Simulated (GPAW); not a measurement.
Records of electronic-structure calculations.

**Ballistic transport through a carbon nanotube (3, 3); a Na atom over a ring, cheap and dear**

The cell holds 145 atoms: 144 C and 1 Na. Cell: a = 12.068 Å, b = 12.068 Å, c = 29.514 Å, α = 90.0°, β = 90.0°, γ = 90.0°. Regions: left lead, 60 atoms (60 C); channel, 25 atoms (24 C and 1 Na); right lead, 60 atoms (60 C). Vacuum lies along a and b. The structure is stacked along c, and the current runs across the ab planes.

| Quantity | Value |
| --- | --- |
| method | GPAW LCAO, PAW setups; Landauer transmission from Green's functions with principal layers (ASE), zero bias (and 1 further level or step) |
| program | GPAW 26.7.0 |
| settings of one run | szp(dzp) basis, PBE, grid spacing 0.2 Å, smearing width 0.1 eV, energies (-2, 2, 0.05) eV, broadening 0.0001 eV, 1×1×3 SCF mesh, 15 k-points along the leads, period 7.37854 Å, temperature 77 K, bias (0.1, 0.2, 0.5, 1, 1.5, 2) V, collinear spin, repeats 2, starting moments on C, summing to 1 μB |
| cost | 4 runs, 2.2 h in all on 1 thread of Arm Neoverse V1, shared host (the runs of this entry) |
| notes | The geometry was built from estimated bond lengths and not relaxed, so the numbers describe this model structure. The currents use the zero-bias T(E) throughout, which holds only while the bias is small against the distance to the nearest feature. One magnetic start was tried; another order may lie lower. |
| conductance | 2.00 G₀ |
| transmission at the Fermi level, mean of the spins | 2.00 |
| thermopower | about 0 (under 1.5 μV/K) |

In the szp basis the junction conducts 2.00 G₀ at 77 K, with T = 2.00 as the mean of the two spins at the Fermi level; the sz basis reaches that conductance within 10 %. Measured against the first run (szp), the nearest curve is that of szp-LDA (r.m.s. 0.20) and the farthest that of sz (2.3).

[Hosts, paths, dates, database ids (printed as entryN), source tags and the programs' standing remarks are cut or masked in the printed files.]
